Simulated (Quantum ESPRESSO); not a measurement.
# Band extrema and thermoelectric coefficients of ZnSe, part 5 of 6

Wanted: the gap, valleys, effective masses and constant-relaxation-time transport of ZnSe.

Quantum ESPRESSO 7.5; DFT PBEsol, scalar-relativistic, plane waves, GBRV ultrasoft pseudopotentials.

So far, gap on the ground-state mesh (eV): step 2 (a first look on a coarse mesh) 1.16; step 3 (relaxation) 1.24. The relaxed cell has a = 5.628 Å (conventional setting).

### Step 7. Effective masses

The curvature is taken from levels at small steps around each extremum, in 13 directions and at two step lengths.

Contents of bands.in:

```
&control
  verbosity = 'high'
   calculation = 'bands'
   prefix = 'x'
   outdir = './tmp'
   pseudo_dir = './pseudo'
/
&system
  nbnd = 21
   ibrav = 0
   nat = 2
   ntyp = 2
   ecutwfc = 45.0
   ecutrho = 270.0
   occupations = 'fixed'
/
&electrons
  diago_full_acc = .true.
  diago_thr_init = 1.0d-9
   conv_thr = 1.0d-12
   mixing_beta = 0.7
   electron_maxstep = 100
/
ATOMIC_SPECIES
 Se     78.9710  Se.upf
 Zn     65.3800  Zn.upf
CELL_PARAMETERS angstrom
     0.000000000    2.814095218    2.814095218
     2.814095218    0.000000000    2.814095218
     2.814095218    2.814095218    0.000000000
ATOMIC_POSITIONS crystal
 Se     0.000000000   0.000000000   0.000000000
 Zn     0.250000000   0.250000000   0.250000000
K_POINTS crystal
 106
   0.000000000  0.000000000  0.000000000 1
   0.000000000  0.003583017  0.003583017 1
   0.003583017  0.000000000  0.003583017 1
   0.003583017  0.003583017  0.000000000 1
   0.002533576  0.002533576  0.005067152 1
  -0.002533576  0.002533576  0.000000000 1
   0.002533576  0.005067152  0.002533576 1
  -0.002533576  0.000000000  0.002533576 1
      [... 98 more points cut here ...]
```

The run is started by

```console
$ OMP_NUM_THREADS=1 mpirun -n 4 pw.x -nk 4 -in bands.in > bands.out
```

Log:

```text
[banner, memory and clock lines left out]
Program PWSCF v.7.5

     Atomic positions and unit cell read from directory:
     ./tmp/x.save/

     Message from routine setup:
     using ibrav=0 with symmetry is DISCOURAGED, use correct ibrav instead

     G-vector sticks info

     bravais-lattice index     =            0
     lattice parameter (alat)  =       7.5206  a.u.
     unit-cell volume          =     300.7758 (a.u.)^3
     number of atoms/cell      =            2
     number of atomic types    =            2
     number of electrons       =        26.00
     number of Kohn-Sham states=           21
     kinetic-energy cutoff     =      45.0000  Ry
     charge density cutoff     =     270.0000  Ry
     Exchange-correlation= SLA  PW   PSX  PSC
                           (   1   4  10   8   0   0   0)

     celldm(1)=   7.520603  celldm(2)=   0.000000  celldm(3)=   0.000000
     celldm(4)=   0.000000  celldm(5)=   0.000000  celldm(6)=   0.000000

     crystal axes: (cart. coord. in units of alat)
               a(1) = (   0.000000   0.707107   0.707107 )
               a(2) = (   0.707107   0.000000   0.707107 )
               a(3) = (   0.707107   0.707107   0.000000 )

     reciprocal axes: (cart. coord. in units 2 pi/alat)
               b(1) = ( -0.707107  0.707107  0.707107 )
               b(2) = (  0.707107 -0.707107  0.707107 )
               b(3) = (  0.707107  0.707107 -0.707107 )

     PseudoPot. # 1 for Se read from file:
     ./pseudo/Se.upf
     Pseudo is Ultrasoft + core correction, Zval =  6.0
     Using radial grid of  877 points,  6 beta functions with:
                l(1) =   0
                l(2) =   0
                l(3) =   1
                l(4) =   1
                l(5) =   2
                l(6) =   2
     Q(r) pseudized with  8 coefficients,  rinner =    1.300   1.300   1.300
                                                       1.300   1.300

     PseudoPot. # 2 for Zn read from file:
     ./pseudo/Zn.upf
     Pseudo is Ultrasoft, Zval = 20.0
     Using radial grid of  943 points,  6 beta functions with:
                l(1) =   0
                l(2) =   0
                l(3) =   1
                l(4) =   1
                l(5) =   2
                l(6) =   2
     Q(r) pseudized with  8 coefficients,  rinner =    1.100   1.100   1.100
                                                       1.100   1.100

     atomic species   valence    mass     pseudopotential
     Se                6.00    78.97100     Se( 1.00)
     Zn               20.00    65.38000     Zn( 1.00)

     24 Sym. Ops. (no inversion) found

   Cartesian axes

     site n.     atom                  positions (alat units)
         1        Se     tau(   1) = (   0.0000000   0.0000000   0.0000000  )
         2        Zn     tau(   2) = (   0.3535534   0.3535534   0.3535534  )

   Crystallographic axes

     site n.     atom                  positions (cryst. coord.)
         1        Se     tau(   1) = (  0.0000000  0.0000000  0.0000000  )
         2        Zn     tau(   2) = (  0.2500000  0.2500000  0.2500000  )

     number of k points=   106
                       cart. coord. in units 2pi/alat
        k(    1) = (   0.0000000   0.0000000   0.0000000), wk =   0.0188679
        k(    2) = (   0.0050672   0.0000000  -0.0000000), wk =   0.0188679
        k(    3) = (   0.0000000   0.0050672  -0.0000000), wk =   0.0188679
        k(    4) = (  -0.0000000   0.0000000   0.0050672), wk =   0.0188679
        k(    5) = (   0.0035830   0.0035830  -0.0000000), wk =   0.0188679
        k(    6) = (   0.0035830  -0.0035830  -0.0000000), wk =   0.0188679
        [...]

                       cryst. coord.
        k(    1) = (   0.0000000   0.0000000   0.0000000), wk =   0.0188679
        k(    2) = (   0.0000000   0.0035830   0.0035830), wk =   0.0188679
        k(    3) = (   0.0035830   0.0000000   0.0035830), wk =   0.0188679
        k(    4) = (   0.0035830   0.0035830   0.0000000), wk =   0.0188679
        k(    5) = (   0.0025336   0.0025336   0.0050672), wk =   0.0188679
        k(    6) = (  -0.0025336   0.0025336  -0.0000000), wk =   0.0188679
        [...]

     Dense  grid:    22419 G-vectors     FFT dimensions: (  40,  40,  40)

     Smooth grid:    12195 G-vectors     FFT dimensions: (  36,  36,  36)

     Dynamical RAM for                 wfc:       0.49 MB

     Dynamical RAM for     wfc (w. buffer):       0.49 MB

     Dynamical RAM for           str. fact:       0.68 MB

     Dynamical RAM for           local pot:       0.00 MB

     Dynamical RAM for          nlocal pot:       0.84 MB

     Dynamical RAM for                qrad:       2.64 MB

     Dynamical RAM for          rho,v,vnew:       2.49 MB

     Dynamical RAM for           G-vectors:       1.38 MB

     Dynamical RAM for          h,s,v(r/c):       0.08 MB

     Dynamical RAM for          <psi|beta>:       0.01 MB

     Dynamical RAM for                 psi:       0.98 MB

     Dynamical RAM for                hpsi:       0.98 MB

     Dynamical RAM for                spsi:       0.98 MB

     Dynamical RAM for      wfcinit/wfcrot:       0.99 MB

     Dynamical RAM for           addusdens:      16.25 MB

     The potential is recalculated from file :
     ./tmp/x.save/charge-density

     Starting wfcs are   17 randomized atomic wfcs +    4 random wfcs

     Band Structure Calculation
     Davidson diagonalization with overlap

     Computing kpt #:     1  of    27 on this pool

     Computing kpt #:     2  of    27 on this pool

     Computing kpt #:     3  of    27 on this pool

     Computing kpt #:     4  of    27 on this pool

     Computing kpt #:     5  of    27 on this pool

     Computing kpt #:     6  of    27 on this pool

     Computing kpt #:     7  of    27 on this pool

     Computing kpt #:     8  of    27 on this pool

     Computing kpt #:     9  of    27 on this pool

     Computing kpt #:    10  of    27 on this pool

     Computing kpt #:    11  of    27 on this pool

     Computing kpt #:    12  of    27 on this pool

     Computing kpt #:    13  of    27 on this pool

     Computing kpt #:    14  of    27 on this pool

     Computing kpt #:    15  of    27 on this pool

     Computing kpt #:    16  of    27 on this pool

[...]
Computing kpt #:    20  of    27 on this pool

     Computing kpt #:    21  of    27 on this pool
     c_bands:  1 eigenvalues not converged

     Computing kpt #:    22  of    27 on this pool

     Computing kpt #:    23  of    27 on this pool

     Computing kpt #:    24  of    27 on this pool

     Computing kpt #:    25  of    27 on this pool

     Computing kpt #:    26  of    27 on this pool

     Computing kpt #:    27  of    27 on this pool

     ethr =  1.00E-09,  avg # of iterations = 58.4

     End of band structure calculation

          k = 0.0000 0.0000 0.0000 (  1471 PWs)   bands (ev):

  -118.4569 -72.7846 -72.7846 -72.7846  -6.9238  -0.1305  -0.1305  -0.1305
     0.2615   0.2615   6.5075   6.5075   6.5075   7.7518  12.2372  12.2372
    12.2372  16.3203  18.0074  18.0074  19.4523

          k = 0.0051 0.0000-0.0000 (  1471 PWs)   bands (ev):

  -118.4569 -72.7846 -72.7846 -72.7846  -6.9237  -0.1305  -0.1305  -0.1305
     0.2615   0.2615   6.5049   6.5070   6.5070   7.7545  12.2363  12.2378
    12.2378  16.3216  18.0029  18.0076  19.4528

          k = 0.0000 0.0051-0.0000 (  1471 PWs)   bands (ev):

  -118.4569 -72.7846 -72.7846 -72.7846  -6.9237  -0.1305  -0.1305  -0.1305
     0.2615   0.2615   6.5049   6.5070   6.5070   7.7545  12.2363  12.2378
    12.2378  16.3216  18.0029  18.0076  19.4528

          k =-0.0000 0.0000 0.0051 (  1471 PWs)   bands (ev):

  -118.4569 -72.7846 -72.7846 -72.7846  -6.9237  -0.1305  -0.1305  -0.1305
     0.2615   0.2615   6.5049   6.5070   6.5070   7.7545  12.2363  12.2378
    12.2378  16.3216  18.0029  18.0076  19.4528

     [... levels at further points cut ...]
          k = 0.0110-0.0110-0.0110 (  1471 PWs)   bands (ev):

  -118.4569 -72.7846 -72.7846 -72.7846  -6.9221  -0.1305  -0.1302  -0.1302
     0.2614   0.2614   6.4664   6.5047   6.5047   7.7882  12.2333  12.2418
    12.2418  16.3384  17.9780  17.9780  19.4327

     XML data file, pseudopotentials, collected wavefunctions
```

It took 16 s on 4 MPI ranks of Arm Neoverse V1, shared host; peak memory 0.08 GiB; 65 s of CPU time.

Numbers from this step:

| Item | Value |
| --- | --- |
| gap | 1.244 eV |
| least direct gap at the extrema | 1.244 eV |

Principal masses from central differences at 0.008 and 0.03 1/Å; none where several bands meet, where no mass tensor could be fitted or where the gap at the point is too small for a parabola; 0.04 and 0.08 1/Å away from Γ, extrapolated to zero step, since the plane-wave count jumps with k. Band extrema:

```
      band  point  k1  k2  k3  valleys in the zone  degeneracy  E - E_VBM (eV)  direct gap there (eV)  m1 (m_e)  m2 (m_e)  m3 (m_e)  DOS mass of one valley (m_e)  conductivity mass (m_e)  non-parabolicity (1/eV)
conduction      Γ   0   0   0                    1           1           1.244                  1.244    0.0914    0.0914    0.0914                        0.0914                   0.0914                     0.83
   valence      Γ   0   0   0                    1           3               0                  1.244         -         -         -                             -                        -                        -
```

Cartesian directions of the cell. Directional masses, by row:

```
      band  point  branch from the edge  offset from the edge (eV)  m along 100 (m_e)  m along 010 (m_e)  m along 001 (m_e)  m along 110 (m_e)  m along 101 (m_e)  m along 011 (m_e)  m along 111 (m_e)
conduction      Γ                     1                          0             0.0914             0.0914             0.0914             0.0914             0.0914             0.0914             0.0914
   valence      Γ                     1                          0              0.573              0.573              0.573               3.16               3.16               3.16               1.26
   valence      Γ                     2                          0              0.573              0.573              0.573              0.573              0.573              0.573               1.26
   valence      Γ                     3                          0              0.096              0.096              0.096             0.0845             0.0845             0.0845             0.0812
```

The band alignment (eV, zero at the valence-band maximum):

```
              energy (eV)
conduction Γ         1.24
   valence Γ         0.00
   valence Γ         0.00
   valence Γ         0.00
```

The refined gap is 1.244 eV, within a few meV of the value on the ground-state mesh. The valence top is threefold here, which spin–orbit coupling would split.

(Continued in part 6 of 6.)

[Launcher and loader lines and one remark on files are left out of these logs.]

[Logs are printed without paths, hosts, clocks, repeated set-up lines and the standing remarks that a program may print on its own settings, such as how far it seeks lower states.]

[Hosts, paths, dates, database ids (printed as entryN), source tags and the programs' standing remarks are cut or masked in the printed files.]
